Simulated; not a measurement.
# 1T-BiSI bilayer (like faces together) in a perpendicular field

Aim: how the 1T-BiSI bilayer (like faces together) screens a field along its normal, and what the field does to its bands. A positive field points along +c.

Main program and level: unnamed code; plane-wave DFT, PBEsol-D3(BJ), built-in PAW, in the first sound run; inputs show where later runs differ.

### 1. Set-up

The cell holds 6 atoms: 2 I, 2 Bi and 2 S. Cell: a = 4.237 Å, b = 4.237 Å, c = 48.843 Å, α = 90.0°, β = 90.0°, γ = 120.0°. Regions: layer 1: 1T-BiSI, 3 atoms (1 I, 1 Bi and 1 S); layer 2: 1T-BiSI, 3 atoms (1 I, 1 Bi and 1 S). Vacuum lies along c.

### 2. Relaxation

The starting cell is a guess, so the in-plane lattice and the atoms are relaxed first, with the slab cut off from its images along the normal.

input.yaml reads:

```yaml
crystal:
  lattice:
    - [4.237, 0.0, 0.0]
    - [-2.1185, 3.6693496358, 0.0]
    - [0.0, 0.0, 48.8425760166]
  atoms:
    - { symbol: I, position: [0.6666666667, 0.3333333333, 0.4084551149] }
    - { symbol: Bi, position: [0.0, 0.0, 0.4463148122] }
    - { symbol: S, position: [0.3333333333, 0.6666666667, 0.4692890891] }
    - { symbol: I, position: [0.0, 0.0, 0.5915448851] }
    - { symbol: Bi, position: [0.3333333333, 0.6666666667, 0.5536851878] }
    - { symbol: S, position: [0.6666666667, 0.3333333333, 0.5307109109] }
  periodic: [true, true, false]
kpoints:
  mp_grid: { grid: [12, 12, 1] }
hamiltonian:
  xc: pbesol
  dispersion: d3bj
scf:
  occupations: { method: fermi_dirac, width: 0.05 }
  convergence: { dr2_threshold: 1.0e-09 }
relax:
  f_tol: 0.004
  max_steps: 90
  cell: {}
output:
  write_potential: true
  write_density: true
  volumetric_format: npy
```

The run is started by

```console
$ dft run input.yaml --threads 4 --pin off --max-ram 6144MiB --backend cpu --events-out ev --progress --plain --runs-dir out
```

Numbers of over 12 decimals in the logs are rounded to 6 here.

The program printed:

```text
Warning: relax.cell: scf.convergence.dr2_threshold = 1e-9 eV is looser than the 1.67214206691e-10 eV advised for a relaxation that steers and ends on the stress (1e-10 eV for each atom of the cell: 6, times the square of relax.cell.stress_2d_tol = 0.05 N/m over 18.9 Å (the atoms' height at the walk's start and 5 Å past either face), 2.640e-2 GPa, over a crystal's default 0.05). What an SCF threshold leaves in a stress goes as its square root, and in the free energy as the threshold itself, and one threshold admits the most on a small cell: [figures from the program's tests cut] Set scf.convergence.dr2_threshold to 1.67214206691e-10 eV or tighter. [rest of the remark cut]
Engine: dft, x86_64-unknown-linux-gnu
Pseudopotentials: kind: paw
Pseudopotential: I, paw, valence charge 17, recommended cutoff 420 eV (normal), I.paw
Pseudopotential: Bi, paw, valence charge 15, recommended cutoff 420 eV (normal), Bi.paw
Pseudopotential: S, paw, valence charge 6, recommended cutoff 420 eV (normal), S.paw
Functional definition: PBEsol
  exchange = pbesol_x
  correlation = pbesol_c
Crystal: 6 atoms, lattice volume = 759.357 Å³
Basis set: ecut = 420 eV, 14821 PW (Γ), exchange–correlation on 60×60×720 points (8 copies of the dense FFT grid, shifted against one another)
Bands: 46, of which v1, the nominal top of the filled ones, is band 38 counted from 1 (37 counted from 0)
Symmetry: 6 space group operations
Space group: P3m1 (ITA 156), of the structure as read, at distance tolerance 9.1e-5 Å
k-points: 19 of 144 (time reversal used)
Non-local potential: I, projectors of the file, l = 0: 2, l = 1: 2, l = 2: 2, l = 3: 2
Non-local potential: Bi, projectors of the file, l = 0: 2, l = 1: 2, l = 2: 2, l = 3: 2
Non-local potential: S, projectors of the file, l = 0: 2, l = 1: 2, l = 2: 2
PAW form: soft (Blöchl's): semilocal exchange-correlation on the pseudo side does not see the compensation charge
PAW frozen core: I, regenerated for the run's functional, and the local potential with it (the file was generated under x = pbe(κ = 0.804, μ = 0.219515), c = pbe(β = 0.066725))
PAW frozen core: Bi, regenerated for the run's functional, and the local potential with it (the file was generated under x = pbe(κ = 0.804, μ = 0.219515), c = pbe(β = 0.066725))
PAW frozen core: S, regenerated for the run's functional, and the local potential with it (the file was generated under x = pbe(κ = 0.804, μ = 0.219515), c = pbe(β = 0.066725))
PAW one-centre angular grid: I, 590 points (default); XC on 64 Gauss nodes
PAW one-centre angular grid: Bi, 590 points (default); XC on 64 Gauss nodes
PAW one-centre angular grid: S, 110 points (default); XC on 64 Gauss nodes
Initial density: superposition of atomic densities (neutral atoms: chi_scale 0, normalization atom), corrected by the library's trained network
Initial wavefunctions: pseudopotential atomic-orbital guess
Functional: x = pbesol(κ = 0.804, μ = 0.123457), c = pbesol(β = 0.046)
SCF iter   1: F=—  HF=-41121.836953 eV  |F-HF|=—  |Δ(HF+E_count)|=         —  Δρ=1.77e-3  dr2=4.16e-2  ethr=1.77e-3  ⟨swp⟩=19.9  Hψ=6229  notcnv=0  defer=5
preconditioner: auto → Resta (q_TF=auto, 1.859 Å⁻¹)  ε∞=1.8  [insulator: Δε(μ)=1.158 eV  Ē_g=9.195 eV  σ=0.050 eV  W_gap=1.00  n_scr=94 (ndim 8)  ℏωp=8.1 eV  f_vac=0.737  D(μ)=0.00/eV (n_scr^D=0)  ε∞_Penn≈1.8  vacuum switching on, ρ_ref=6.1e-3 e/Å³]
SCF iter   2: F=—  HF=-41121.828983 eV  |F-HF|=—  |Δ(HF+E_count)|=   7.97e-3  Δρ=5.83e-4  dr2=6.60e-3  ethr=5.47e-5  ⟨swp⟩=3.1  Hψ=1883  notcnv=0  defer=38
SCF iter   3: F=—  HF=-41121.829986 eV  |F-HF|=—  |Δ(HF+E_count)|=   1.00e-3  Δρ=5.08e-4  dr2=1.30e-2  ethr=8.68e-6  ⟨swp⟩=3.1  Hψ=1538  notcnv=0  defer=38
SCF iter   4: F=—  HF=-41121.828752 eV  |F-HF|=—  |Δ(HF+E_count)|=   1.23e-3  Δρ=2.28e-4  dr2=4.86e-4  ethr=8.68e-6  ⟨swp⟩=2.4  Hψ=1100  notcnv=0  defer=38
SCF iter   5: F=—  HF=-41121.828941 eV  |F-HF|=—  |Δ(HF+E_count)|=   1.89e-4  Δρ=7.15e-5  dr2=6.26e-5  ethr=6.40e-7  ⟨swp⟩=2.9  Hψ=1481  notcnv=0  defer=38
SCF iter   6: F=—  HF=-41121.828945 eV  |F-HF|=—  |Δ(HF+E_count)|=   4.48e-6  Δρ=4.24e-5  dr2=1.18e-4  ethr=8.24e-8  ⟨swp⟩=2.9  Hψ=1483  notcnv=0  defer=38
SCF iter   7: F=—  HF=-41121.828938 eV  |F-HF|=—  |Δ(HF+E_count)|=   6.65e-6  Δρ=1.20e-5  dr2=6.29e-6  ethr=8.24e-8  ⟨swp⟩=2.5  Hψ=1073  notcnv=0  defer=38
SCF iter   8: F=—  HF=-41121.828647 eV  |F-HF|=—  |Δ(HF+E_count)|=   2.91e-4  Δρ=5.68e-6  dr2=3.54e-7  ethr=8.27e-9  ⟨swp⟩=2.3  Hψ=1242  notcnv=0  defer=38
SCF iter   9: F=—  HF=-41121.828648 eV  |F-HF|=—  |Δ(HF+E_count)|=   7.74e-7  Δρ=1.86e-6  dr2=3.49e-8  ethr=4.66e-10  ⟨swp⟩=3.2  Hψ=1767  notcnv=0  defer=38
SCF iter  10: F=—  HF=-41121.828648 eV  |F-HF|=—  |Δ(HF+E_count)|=   5.07e-8  Δρ=6.82e-7  dr2=4.49e-9  ethr=4.59e-11  ⟨swp⟩=2.8  Hψ=1631  notcnv=0  defer=38
SCF iter  11: F=—  HF=-41121.828648 eV  |F-HF|=—  |Δ(HF+E_count)|=   5.00e-9  Δρ=2.37e-7  dr2=1.15e-9  ethr=1.32e-12  ⟨swp⟩=12.8  Hψ=7188  notcnv=0
SCF iter  12: F=-41121.828648 eV  HF=-41121.828648 eV  |F-HF|=1.57e-9  |Δ(HF+E_count)|=  2.11e-10  Δρ=5.44e-8  dr2=3.07e-11  ethr=1.32e-12  ⟨swp⟩=10.1  Hψ=5560  notcnv=0
SCF 1 converged in 12 iterations: F = -41121.828648 eV  dr2 = 3.07e-11
  greatest PAW one-centre occupation: 0.999 electrons in one spin orbital (limit 2), on the I atom at site 0 (counted from 0), in its partial waves of l = 2
relax step   1: F+E_penalty+E_count = -41121.82864804 eV  Δ(F+E_penalty+E_count) = +0.000e0 eV  max|allowed force component| = 1.324e0 eV/Å  Δτ_max = 0.0000 Å  P = +1.920 N/m  Ω = 759.357 Å³  fix = [c, alpha, beta]  reactions: c +0.000 N/m  (12 SCF iters, accepted)
Crystal: 6 atoms, lattice volume = 755.221 Å³
Basis set: ecut = 420 eV, 14677 PW (Γ), exchange–correlation on 60×60×720 points (8 copies of the dense FFT grid, shifted against one another)
Initial density: handed on by an earlier stage of this run
Initial wavefunctions: those handed on with the density
iter 1 solved again at ethr=7.46e-4 eV; its pass at ethr=3.10e-3 eV (dr2=5.67e-1 eV) is discarded
SCF iter   1: F=—  HF=-41122.375168 eV  |F-HF|=—  |Δ(HF+E_count)|=         —  Δρ=3.55e-3  dr2=5.66e-1  ethr=7.46e-4  ⟨swp⟩=2.3  Hψ=5264  notcnv=0
preconditioner: auto → Resta (q_TF=auto, 1.861 Å⁻¹)  ε∞=1.8  [insulator: Δε(μ)=0.972 eV  Ē_g=8.901 eV  σ=0.050 eV  W_gap=1.00  n_scr=94 (ndim 8)  ℏωp=8.1 eV  f_vac=0.730  D(μ)=0.00/eV (n_scr^D=0)  ε∞_Penn≈1.8  vacuum switching on, ρ_ref=5.7e-3 e/Å³]
SCF iter   2: F=—  HF=-41122.470909 eV  |F-HF|=—  |Δ(HF+E_count)|=   9.57e-2  Δρ=4.98e-3  dr2=1.79e0  ethr=7.45e-4  ⟨swp⟩=5.9  Hψ=2062  notcnv=0  defer=12  recentre
[...]
SCF iter  12: F=—  HF=-41122.392453 eV  |F-HF|=—  |Δ(HF+E_count)|=   1.17e-9  Δρ=2.03e-7  dr2=2.49e-9  ethr=5.62e-12  ⟨swp⟩=3.0  Hψ=1335  notcnv=0  defer=19
SCF iter  13: F=-41122.392453 eV  HF=-41122.392453 eV  |F-HF|=3.27e-10  |Δ(HF+E_count)|=    0.00e0  Δρ=8.59e-8  dr2=2.13e-10  ethr=1.32e-12  ⟨swp⟩=9.7  Hψ=6235  notcnv=0
SCF 3 converged in 13 iterations: F = -41122.392453 eV  dr2 = 2.13e-10
relax step   3: F+E_penalty+E_count = -41122.39245329 eV  Δ(F+E_penalty+E_count) = -9.618e-2 eV  max|allowed force component| = 1.541e-1 eV/Å  Δτ_max = 0.1934 Å  P = -1.239 N/m  Ω = 726.669 Å³  energy of the carried Pulay correction = +1.220e-3 eV  fix = [c, alpha, beta]  reactions: c -0.000 N/m  (13 SCF iters, accepted)
[...]
relax step   4: F+E_penalty+E_count = -41122.41198193 eV  Δ(F+E_penalty+E_count) = -1.953e-2 eV  max|allowed force component| = 4.559e-2 eV/Å  Δτ_max = 0.0828 Å  P = -0.421 N/m  Ω = 713.156 Å³  energy of the carried Pulay correction = +1.740e-3 eV  fix = [c, alpha, beta]  reactions: c -0.000 N/m  (11 SCF iters, accepted)
[...]
relax step   5: F+E_penalty+E_count = -41122.41522827 eV  Δ(F+E_penalty+E_count) = -3.246e-3 eV  max|allowed force component| = 2.492e-2 eV/Å  Δτ_max = 0.0557 Å  P = +0.115 N/m  Ω = 703.282 Å³  energy of the carried Pulay correction = +2.126e-3 eV  fix = [c, alpha, beta]  reactions: c +0.000 N/m  (10 SCF iters, accepted)
[...]
relax step   6: F+E_penalty+E_count = -41122.41532311 eV  Δ(F+E_penalty+E_count) = -9.485e-5 eV  max|allowed force component| = 4.923e-3 eV/Å  Δτ_max = 0.0032 Å  P = +0.002 N/m  Ω = 704.513 Å³  energy of the carried Pulay correction = +2.078e-3 eV  fix = [c, alpha, beta]  reactions: c +0.000 N/m  (8 SCF iters, accepted)
[...]
relax step   7: F+E_penalty+E_count = -41122.41532539 eV  Δ(F+E_penalty+E_count) = -2.271e-6 eV  max|allowed force component| = 7.893e-5 eV/Å  Δτ_max = 0.0006 Å  P = +0.001 N/m  Ω = 704.533 Å³  energy of the carried Pulay correction = +2.077e-3 eV  fix = [c, alpha, beta]  reactions: c +0.000 N/m  (7 SCF iters, accepted)
Initial wavefunctions: pseudopotential atomic-orbital guess (no wavefunctions were taken with the density)
iter 1 solved again at ethr=2.89e-6 eV; its pass at ethr=3.10e-3 eV (dr2=2.19e-3 eV) is discarded
SCF iter   1: F=—  HF=-41122.413329 eV  |F-HF|=—  |Δ(HF+E_count)|=         —  Δρ=3.75e-5  dr2=1.87e-6  ethr=2.89e-6  ⟨swp⟩=5.1  Hψ=8948  notcnv=0
eigensolver tolerance schedule: the retry pair's looser diagonalisation over-reported the residual by 1170.70 of it (diagonalisation noise at an unbounded share of the residual, at the tolerance the schedule requests for it); recorded, not acted on — ethr = c·dr2/N_el stays at c = 1.0e-1
preconditioner: auto → Resta (q_TF=auto, 1.882 Å⁻¹)  ε∞=1.9  [insulator: Δε(μ)=1.257 eV  Ē_g=8.989 eV  σ=0.050 eV  W_gap=1.00  n_scr=82 (ndim 8)  ℏωp=8.4 eV  f_vac=0.727  D(μ)=0.00/eV (n_scr^D=0)  ε∞_Penn≈1.9  vacuum switching on, ρ_ref=5.9e-3 e/Å³]
SCF iter   2: F=—  HF=-41122.413369 eV  |F-HF|=—  |Δ(HF+E_count)|=   3.96e-5  Δρ=1.77e-5  dr2=4.22e-7  ethr=2.46e-9  ⟨swp⟩=5.5  Hψ=3191  notcnv=0
SCF iter   3: F=—  HF=-41122.413369 eV  |F-HF|=—  |Δ(HF+E_count)|=   4.46e-7  Δρ=5.52e-6  dr2=1.52e-6  ethr=5.55e-10  ⟨swp⟩=2.7  Hψ=1571  notcnv=0  recentre
SCF iter   4: F=—  HF=-41122.413369 eV  |F-HF|=—  |Δ(HF+E_count)|=   1.25e-7  Δρ=3.03e-6  dr2=1.30e-7  ethr=5.55e-10  ⟨swp⟩=3.1  Hψ=1340  notcnv=0
SCF iter   5: F=—  HF=-41122.413369 eV  |F-HF|=—  |Δ(HF+E_count)|=  6.26e-10  Δρ=7.90e-7  dr2=4.02e-9  ethr=1.71e-10  ⟨swp⟩=1.7  Hψ=1015  notcnv=0
SCF iter   6: F=—  HF=-41122.413369 eV  |F-HF|=—  |Δ(HF+E_count)|=   1.51e-9  Δρ=3.51e-7  dr2=8.44e-9  ethr=1.32e-12  ⟨swp⟩=19.3  Hψ=8073  notcnv=0
SCF iter   7: F=-41122.413369 eV  HF=-41122.413369 eV  |F-HF|=7.28e-12  |Δ(HF+E_count)|=  9.31e-10  Δρ=1.42e-7  dr2=3.66e-10  ethr=1.32e-12  ⟨swp⟩=8.8  Hψ=5567  notcnv=0
SCF 8 converged in 7 iterations: F = -41122.413369 eV  dr2 = 3.66e-10
relax step   8: F+E_penalty+E_count = -41122.41336910 eV  Δ(F+E_penalty+E_count) = +1.956e-3 eV  max|allowed force component| = 3.028e-4 eV/Å  Δτ_max = 0.0000 Å  P = -0.002 N/m  Ω = 704.533 Å³  fix = [c, alpha, beta]  reactions: c -0.000 N/m  stress off target by 2.41e-3 N/m on what of the cell is left free  SCF on the basis re-selected at this cell (its energy is not comparable with the rows above)  (7 SCF iters)
basis re-selected at this cell: Δ(F+E_penalty+E_count) = +1.956e-3 eV, ΔP = -0.003 N/m vs the last step (what re-selecting the basis moved, of the pressure what is left beyond the Pulay correction that the steps carried, after the strain that the cell walked since its last selection, with what the two solves' SCF thresholds leave and, on support functions, any second-order correction that the steps lacked; it is no m [...]
SCF converged after 7 iterations
Free energy (F): -41122.413369 eV
Harris-Foulkes:  -41122.413369 eV  (|F-HF|=7.28e-12)
Internal energy: -41122.413369 eV  (E = F + TS)
E sigma→0 (E₀):  -41122.413369 eV
Entropy (-TS):   -0.000000 eV (-0.000 meV/atom)
Fermi energy:    -4.778672 eV
--- Per-component energies (eV) ---
  E_band       = -1958.519037
  E_kinetic    = 1193.829106
  E_local      = -299940.521322  (includes V_loc(G=0)·N_el)
  E_nonlocal   = 1008.193346
  E_hartree    = 148958.386566
  E_xc         = -748.224647
  E_vxc        = -720.756537  (∫ρ·V_xc dr)
  E_paw        = -31658.398634  (= ΣΔE_a)
  E_vpaw       = -1416.034976  (= ΣTr[D̂ρ^β])
  E_aug_tail   = -0.000891  (compensation charges beyond the density's cutoff)
  E_ewald      = 140064.907051
  E_disp       = -1.711633  (pairwise vdW)
  E_core_change = 1.127687  (= ΣΔE_core)
  E_smearing   = -0.000000  (= −TS)
  E_closure    = -0.000000  (closes the sum)
  Σ components = -41122.413369   (vs F -41122.413369, Δ=0.00e0)
--- Forces (eV/Å), atoms counted from 1 ---
  atom   1  I      0.00000000    -0.00000000    -0.00002358
  atom   2  Bi     0.00000000    -0.00000000    -0.00023180
  atom   3  S      0.00000000     0.00000000     0.00026333
  atom   4  I      0.00000000    -0.00000000     0.00010452
  atom   5  Bi     0.00000000    -0.00000000     0.00019033
  atom   6  S     -0.00000000     0.00000000    -0.00030286
  max |Σ_I F_I| component: 5.75e-8 eV/Å
--- 2D stress c σ (N/m, compression-positive) ---
       -0.002414       0.000000      -0.000000
       -0.000000      -0.002414      -0.000000
       -0.000000      -0.000000      -0.000000
  P = ½ c Tr σ = -0.0024 N/m
--- Band table (eV; the first three rows and the last of 19) ---
  k-point 0: bands = [... 34 lower, -6.3299, -6.2515, -6.2515, -5.4136, -4.1569, -3.8916, -3.2507, -3.2507, ... 4 higher]
  k-point 1: bands = [... 34 lower, -6.4589, -6.3609, -6.2747, -5.5541, -3.8991, -3.7311, -3.1407, -3.1396, ... 4 higher]
  k-point 2: bands = [... 34 lower, -6.4564, -6.3437, -6.1356, -5.8702, -3.8224, -3.5260, -2.8702, -2.7569, ... 4 higher]
  k-point 18: bands = [... 34 lower, -7.3316, -6.9687, -6.4300, -6.1691, -2.7188, -2.4718, -2.3832, -1.8997, ... 4 higher]
  the weakly bound empty levels are not read free of the cell's end (no_gap_told)
--- Relaxed structure (7 steps of the walk, 7 accepted, 1 SCFs on fresh bases) ---
  F+E_penalty+E_count = -41122.41336910 eV   max|allowed force component| = 3.028e-4 eV/Å   (the final SCF, on the basis selected at the relaxed cell)
  cell:  # Å, volume = 704.5333 Å³
    - [4.081184, 0, 0]
    - [-2.040592, 3.534409, 0]
    - [0, 0, 48.8425760166]
  atoms:
    - { symbol: I, position: [0.666667, 0.333333, 0.403585] }
    - { symbol: Bi, position: [3.821017901881304e-19, 7.642035803762578e-19, 0.447866] }
    - { symbol: S, position: [0.333333, 0.666667, 0.475562] }
    - { symbol: I, position: [1.1651974069986702e-18, 2.3303948139973415e-18, 0.596276] }
    - { symbol: Bi, position: [0.333333, 0.666667, 0.552093] }
    - { symbol: S, position: [0.666667, 0.333333, 0.524619] }
```

Wall time 76 s (4 threads of Intel Xeon 6975P-C (Granite Rapids), shared host); peak memory 1.5 GiB; 4.9 min of CPU time.

Step by step:

```csv
step,energy less that of the first step (eV),largest force component (eV/Å),volume (Å³)
1,0.0000,1.3245,759.36
2,-0.4676,0.2166,755.22
3,-0.5638,0.1541,726.67
4,-0.5833,0.0456,713.16
5,-0.5866,0.0249,703.28
6,-0.5867,0.0049,704.51
7,-0.5867,0.0001,704.53
8*,-0.5847,0.0003,704.53
```

Relaxation steps marked * repeat the geometry before them on a plane-wave basis chosen anew for their cell, so energy and pressure can jump there.

Forces are held to the 6 operations that the run works with; a distortion that breaks them can't arise in this run.

```csv
cell as run,before,after,change
a (Å),4.237,4.081,-3.7 %
b (Å),4.237,4.081,-3.7 %
```

The atoms that moved most (Å, along periodic axes as changes of fractional coordinates times the final cell, across vacuum about the mean position):

```csv
atom,dx,dy,dz,length
S3,0.000,0.000,0.306,0.306
S6,0.000,0.000,-0.298,0.298
I1,0.000,0.000,-0.238,0.238
I4,0.000,0.000,0.231,0.231
Bi5,0.000,0.000,-0.078,0.078
Bi2,0.000,0.000,0.076,0.076
```

Final coordinates:

```xyz
6
Lattice="4.0812 0.0000 0.0000 -2.0406 3.5344 0.0000 0.0000 0.0000 48.8426" Properties=species:S:1:pos:R:3
I     2.0406    1.1781   19.7121
Bi    0.0000    0.0000   21.8749
S     0.0000    2.3563   23.2277
I     0.0000    0.0000   29.1236
Bi    0.0000    2.3563   26.9656
S     2.0406    1.1781   25.6237
```

The lattice constant a goes from 4.237 to 4.081 Å.

(Continued in part 2 of 3.)

[Logs are printed without paths, hosts, clocks, repeated set-up lines and the standing remarks that a program may print on its own settings, such as how far it seeks lower states.]

[Hosts, paths, dates, database ids (printed as entryN), source tags and the programs' standing remarks are cut or masked in the printed files.]

[Maps of the electrostatic potential energy from the program leave out the sawtooth potential of an applied field or a dipole correction, so their vacuum need not be flat; planar profiles and work functions include it.]
